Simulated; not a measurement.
# What other settings do to the phonons of (KF)1(LiCl)3 [001] superlattice, started as rocksalt type, part 2 of 2

Aim: a phonon run on (KF)1(LiCl)3 [001] superlattice, started as rocksalt type at the usual settings, then tests of other inputs against it.

DFT LDA, scalar-relativistic, plane waves, PAW.

So far. Step 2 (Linear response at the zone centre): Before it was imposed, the acoustic sum rule was missed by 4.5e-5 eV/Å² and the charge sum rule by 0.0040 e. Small misses are needed for a sound result but don't prove that mesh and cutoff are converged. The lowest optical mode is imaginary, 161.0i cm⁻¹, so the energy falls along it.

The structure was built from a prototype and need not be the compound's stable phase.

### Step 4. Test: a typed displacement of 0.002 Å

The change under test: a typed displacement of 0.002 Å. A short step drowns in force noise and a long one picks up anharmonic terms. Against the base run the input also has finite displacements, to which this key belongs, in place of linear response, in the unit cell, no field response and no Raman tensors.

Contents of input.yaml:

```yaml
crystal:
  lattice:
    - [2.483729956, 2.483729956, 0.0]
    - [-2.483729956, 2.483729956, 0.0]
    - [0.0, 0.0, 10.7887450165]
  atoms:
    - { symbol: Cl, position: [0.0, 0.0, 0.2718482739] }
    - { symbol: Cl, position: [0.5, 0.5, 0.5] }
    - { symbol: Cl, position: [0.0, 0.0, 0.7281517261] }
    - { symbol: F, position: [0.5, 0.5, 0.0] }
    - { symbol: K, position: [0.0, 0.0, 0.0] }
    - { symbol: Li, position: [0.5, 0.5, 0.2692795895] }
    - { symbol: Li, position: [0.0, 0.0, 0.5] }
    - { symbol: Li, position: [0.5, 0.5, 0.7307204105] }
kpoints:
  mp_grid: { grid: [8, 8, 2] }
hamiltonian:
  xc: lda
scf:
  occupations: { method: fixed }
output:
  eigenvalues: true
phonons:
  method: fd
  supercell: [1, 1, 1]
  amplitude: 0.002
```

Run with:

```console
> dft run input.yaml --threads 4 --pin off --max-ram 14336MiB --backend cpu --events-out ev --progress --plain --runs-dir out
```

Numbers of over 12 decimals in the logs are rounded to 6 here.

The program printed:

```text
[...]
Crystal: 8 atoms, lattice volume = 133.110 Å³
Basis set: ecut = 420 eV, 2593 PW (Γ)
Bands: 31, of which v1, the nominal top of the filled ones, is band 23 counted from 1 (22 counted from 0)
Symmetry: 16 space group operations
k-points: 30 of 128
[...]
SCF iter   1: F=—  HF=-6040.839803 eV  |F-HF|=—  |Δ(HF+E_count)|=         —  Δρ=1.14e-2  dr2=1.35e-1  ethr=1.77e-3  ⟨swp⟩=4.7  Hψ=3369  notcnv=0  defer=153
[...]
SCF iter  10: F=-6040.789583 eV  HF=-6040.789583 eV  |F-HF|=9.09e-13  |Δ(HF+E_count)|=  1.64e-11  Δρ=4.98e-8  dr2=4.50e-12  ethr=1.00e-12  ⟨swp⟩=11.7  Hψ=4924  notcnv=0
SCF 1 converged in 10 iterations: F = -6040.789583 eV  dr2 = 4.50e-12
[...]
Symmetry: 2 space group operations
k-points: 42 of 128 (time reversal used)
[...]
iter 1 solved again at ethr=3.24e-8 eV; its pass at ethr=3.10e-3 eV (dr2=1.49e-5 eV) is discarded
SCF iter   1: F=—  HF=-6040.789587 eV  |F-HF|=—  |Δ(HF+E_count)|=         —  Δρ=1.30e-4  dr2=3.44e-5  ethr=3.24e-8  ⟨swp⟩=2.0  Hψ=4910  notcnv=0  defer=140
eigensolver tolerance schedule calibrated: the retry pair's looser diagonalisation under-reported the residual by θ = 0.57 (0.11/decade); ethr = c·dr2/N_el runs at the constant in force after the calibration composes with the one it found (an armed cap, an earlier calibration), c = 7.7e-2
[...]
SCF iter   2: F=—  HF=-6040.789577 eV  |F-HF|=—  |Δ(HF+E_count)|=   9.04e-6  Δρ=3.51e-5  dr2=3.48e-6  ethr=3.24e-8  ⟨swp⟩=2.0  Hψ=1866  notcnv=0  defer=104
[...]
SCF iter   8: F=-6040.789576 eV  HF=-6040.789576 eV  |F-HF|=1.82e-12  |Δ(HF+E_count)|=  1.82e-12  Δρ=4.11e-8  dr2=1.39e-12  ethr=1.00e-12  ⟨swp⟩=4.0  Hψ=4605  notcnv=0
SCF 2 converged in 8 iterations: F = -6040.789576 eV  dr2 = 1.39e-12
[...]
SCF iter   7: F=-6040.789580 eV  HF=-6040.789580 eV  |F-HF|=9.09e-13  |Δ(HF+E_count)|=  9.09e-13  Δρ=6.52e-8  dr2=3.46e-12  ethr=1.00e-12  ⟨swp⟩=5.0  Hψ=4448  notcnv=0
SCF 3 converged in 7 iterations: F = -6040.789580 eV  dr2 = 3.46e-12
[...]
SCF iter   7: F=-6040.789578 eV  HF=-6040.789578 eV  |F-HF|=1.82e-12  |Δ(HF+E_count)|=  5.46e-12  Δρ=4.88e-8  dr2=2.97e-12  ethr=1.00e-12  ⟨swp⟩=4.0  Hψ=4847  notcnv=0
SCF 4 converged in 7 iterations: F = -6040.789578 eV  dr2 = 2.97e-12
[...]
SCF iter   6: F=-6040.789578 eV  HF=-6040.789578 eV  |F-HF|=1.82e-12  |Δ(HF+E_count)|=  3.64e-12  Δρ=6.39e-8  dr2=3.40e-12  ethr=1.00e-12  ⟨swp⟩=5.0  Hψ=4868  notcnv=0
SCF 5 converged in 6 iterations: F = -6040.789578 eV  dr2 = 3.40e-12
[...]
SCF iter   7: F=-6040.789578 eV  HF=-6040.789578 eV  |F-HF|=1.82e-12  |Δ(HF+E_count)|=  2.73e-12  Δρ=1.54e-8  dr2=3.48e-13  ethr=1.00e-12  ⟨swp⟩=5.0  Hψ=4716  notcnv=0
SCF 6 converged in 7 iterations: F = -6040.789578 eV  dr2 = 3.48e-13
[...]
SCF iter   3: F=-6040.789579 eV  HF=-6040.789579 eV  |F-HF|=0.00e0  |Δ(HF+E_count)|=    0.00e0  Δρ=4.16e-8  dr2=1.78e-12  ethr=1.00e-12  ⟨swp⟩=4.0  Hψ=4940  notcnv=0
SCF 7 converged in 3 iterations: F = -6040.789579 eV  dr2 = 1.78e-12
[...]
SCF iter   7: F=-6040.789581 eV  HF=-6040.789581 eV  |F-HF|=2.73e-12  |Δ(HF+E_count)|=    0.00e0  Δρ=3.68e-8  dr2=3.23e-12  ethr=1.00e-12  ⟨swp⟩=5.0  Hψ=4834  notcnv=0
SCF 8 converged in 7 iterations: F = -6040.789581 eV  dr2 = 3.23e-12
[...]
SCF iter   3: F=-6040.789581 eV  HF=-6040.789581 eV  |F-HF|=9.09e-13  |Δ(HF+E_count)|=  2.82e-11  Δρ=3.57e-8  dr2=1.73e-12  ethr=1.00e-12  ⟨swp⟩=4.0  Hψ=5081  notcnv=0
SCF 9 converged in 3 iterations: F = -6040.789581 eV  dr2 = 1.73e-12
SCF converged after 10 iterations
Free energy (F): -6040.789583 eV
[...]
Internal energy: -6040.789583 eV  (E = F + TS)
E sigma→0 (E₀):  -6040.789583 eV
Fermi energy:    1.770631 eV
[...]
--- Forces (eV/Å), atoms counted from 1 ---
  atom   1  Cl     0.00000000     0.00000000    -0.00036386
  atom   2  Cl     0.00000000     0.00000000     0.00000000
  atom   3  Cl     0.00000000     0.00000000     0.00036386
  atom   4  F      0.00000000     0.00000000     0.00000000
  atom   5  K     -0.00000000     0.00000000     0.00000000
  atom   6  Li     0.00000000    -0.00000000     0.00000176
  atom   7  Li    -0.00000000     0.00000000     0.00000000
  atom   8  Li     0.00000000    -0.00000000    -0.00000176
  max |Σ_I F_I| component: 2.12e-22 eV/Å
--- Band table (eV; the first three rows and the last of 30) ---
  k-point 0: bands = [... 19 lower, 1.6574, 1.6976, 1.7706, 1.7706, 7.7234, 9.2894, 9.8397, 9.9854, ... 4 higher]
  k-point 1: bands = [... 19 lower, 1.6734, 1.6734, 1.7522, 1.7522, 8.0707, 8.6032, 9.9891, 10.1076, ... 4 higher]
  k-point 2: bands = [... 19 lower, 1.6055, 1.6344, 1.6830, 1.7282, 8.0454, 9.2833, 9.9188, 10.1439, ... 4 higher]
  k-point 29: bands = [... 19 lower, 0.9679, 1.2709, 1.7317, 1.7317, 9.6629, 9.7774, 10.0849, 10.0849, ... 4 higher]
--- Phonons: 8 displaced members + reference (amplitude 0.002 Å, Σ member SCF iterations 48) ---
  symmetry images taken by strict's conditions (phonons.symmetry_images: auto; settled by no image being taken that strict refuses)
  ASR residual: 5.867e-4 → 0.000e0 eV/Å²; symmetrization residual: 4.344e-4 eV/Å²
  largest component of a force at the reference: 3.6e-4 eV/Å
[...]
density of states and harmonic sums: on the 18×18×6 q-mesh, interpolated from the force constants of a 1×1×1 supercell (no non-analytic term)
  largest difference from the sums on the solved wave vectors: F 3.77e-1 eV, S 6.35e-4 and C_V 2.59e-4 eV/K
  zero-point energy: 0.259441 eV/cell   skipped modes (ω ≤ 0): 223, of them read as no rigid motion or as one in doubt: 220 (1.000e0 modes/cell left out, lowest -160.99 cm⁻¹)   left out of the sums: 4.17e-2 of the cell's modes: C_V's classical limit lies that fraction below 3 k_B per atom; for a crystal, a wire or a layer, F and S can be off by more, and a phonons.interpolated_qmesh denser along its periods is the remedy for the sampling
```

The job ended after 22 s (4 threads of Arm Neoverse V2, shared host; peak memory 0.49 GiB).

This step gave:

| Quantity | Value |
| --- | --- |
| sum-rule residual before enforcement | 5.87e-4 eV/Å² |
| lowest optical zone-centre mode | -161.0 cm⁻¹ |

Without the LO-TO term. Patterns of degenerate modes are one choice out of their space. Modes at Γ, with each element's share of the kinetic energy (negative means imaginary):

| mode | frequency (cm⁻¹) | symmetry | Cl % | F % | K % | Li % |
| --- | --- | --- | --- | --- | --- | --- |
| 1 | -161.0 | A2u | 1 | 62 | 0 | 37 |
| 2 | 0.0 | acoustic | 57 | 10 | 21 | 11 |
| 3 | 0.0 | acoustic | 57 | 10 | 21 | 11 |
| 4 | 0.0 | acoustic | 57 | 10 | 21 | 11 |
| 5 | 50.7 | Eu | 29 | 20 | 48 | 3 |
| 6 | 50.7 | Eu | 29 | 20 | 48 | 3 |
| 7 | 81.8 | Eg | 87 | 0 | 0 | 13 |
| 8 | 81.8 | Eg | 87 | 0 | 0 | 13 |
| 9 | 120.8 | Eu | 84 | 0 | 0 | 16 |
| 10 | 120.8 | Eu | 84 | 0 | 0 | 16 |
| 11 | 154.1 | A1g | 73 | 0 | 0 | 27 |
| 12 | 163.3 | A2u | 54 | 0 | 45 | 1 |
| 13 | 204.9 | A2u | 51 | 12 | 6 | 31 |
| 14 | 231.2 | Eu | 15 | 0 | 0 | 85 |
| 15 | 231.2 | Eu | 15 | 0 | 0 | 85 |
| 16 | 236.8 | Eg | 13 | 0 | 0 | 87 |
| 17 | 236.8 | Eg | 13 | 0 | 0 | 87 |
| 18 | 239.5 | Eu | 16 | 0 | 0 | 84 |
| 19 | 239.5 | Eu | 16 | 0 | 0 | 84 |
| 20 | 240.8 | A2u | 28 | 11 | 26 | 35 |
| 21 | 273.1 | A1g | 27 | 0 | 0 | 73 |
| 22 | 277.2 | Eu | 0 | 70 | 29 | 1 |
| 23 | 277.2 | Eu | 0 | 70 | 29 | 1 |
| 24 | 329.1 | A2u | 9 | 4 | 2 | 85 |

With finite displacements and a typed displacement of 0.002 Å in place of linear response, the modes at Γ move by less than 0.1 cm⁻¹.

### Step 5. Results

```
highest optical mode at the zone centre (no LO-TO term), base                            : 329 cm⁻¹
lowest optical zone-centre mode, base                                                    : -161 cm⁻¹
highest optical mode at the zone centre (no LO-TO term), a typed displacement of 0.002 Å : 329 cm⁻¹
lowest optical zone-centre mode, a typed displacement of 0.002 Å                         : -161 cm⁻¹
```

What this shows: With a path without a q mesh the run was refused at the start: a path without a q mesh. With finite displacements and a typed displacement of 0.002 Å in place of linear response, the modes at Γ move by less than 0.1 cm⁻¹. The base run itself has imaginary modes: it ran to its end, but the structure is not a minimum. The starting cell was built on a prototype and not taken from a measurement, so the phase need not exist. These are harmonic frequencies at zero temperature: anharmonic shifts, linewidths and thermal expansion are left out.

[Logs are printed without paths, hosts, clocks, repeated set-up lines and the standing remarks that a program may print on its own settings, such as how far it seeks lower states.]

[Hosts, paths, dates, database ids (printed as entryN), source tags and the programs' standing remarks are cut or masked in the printed files.]
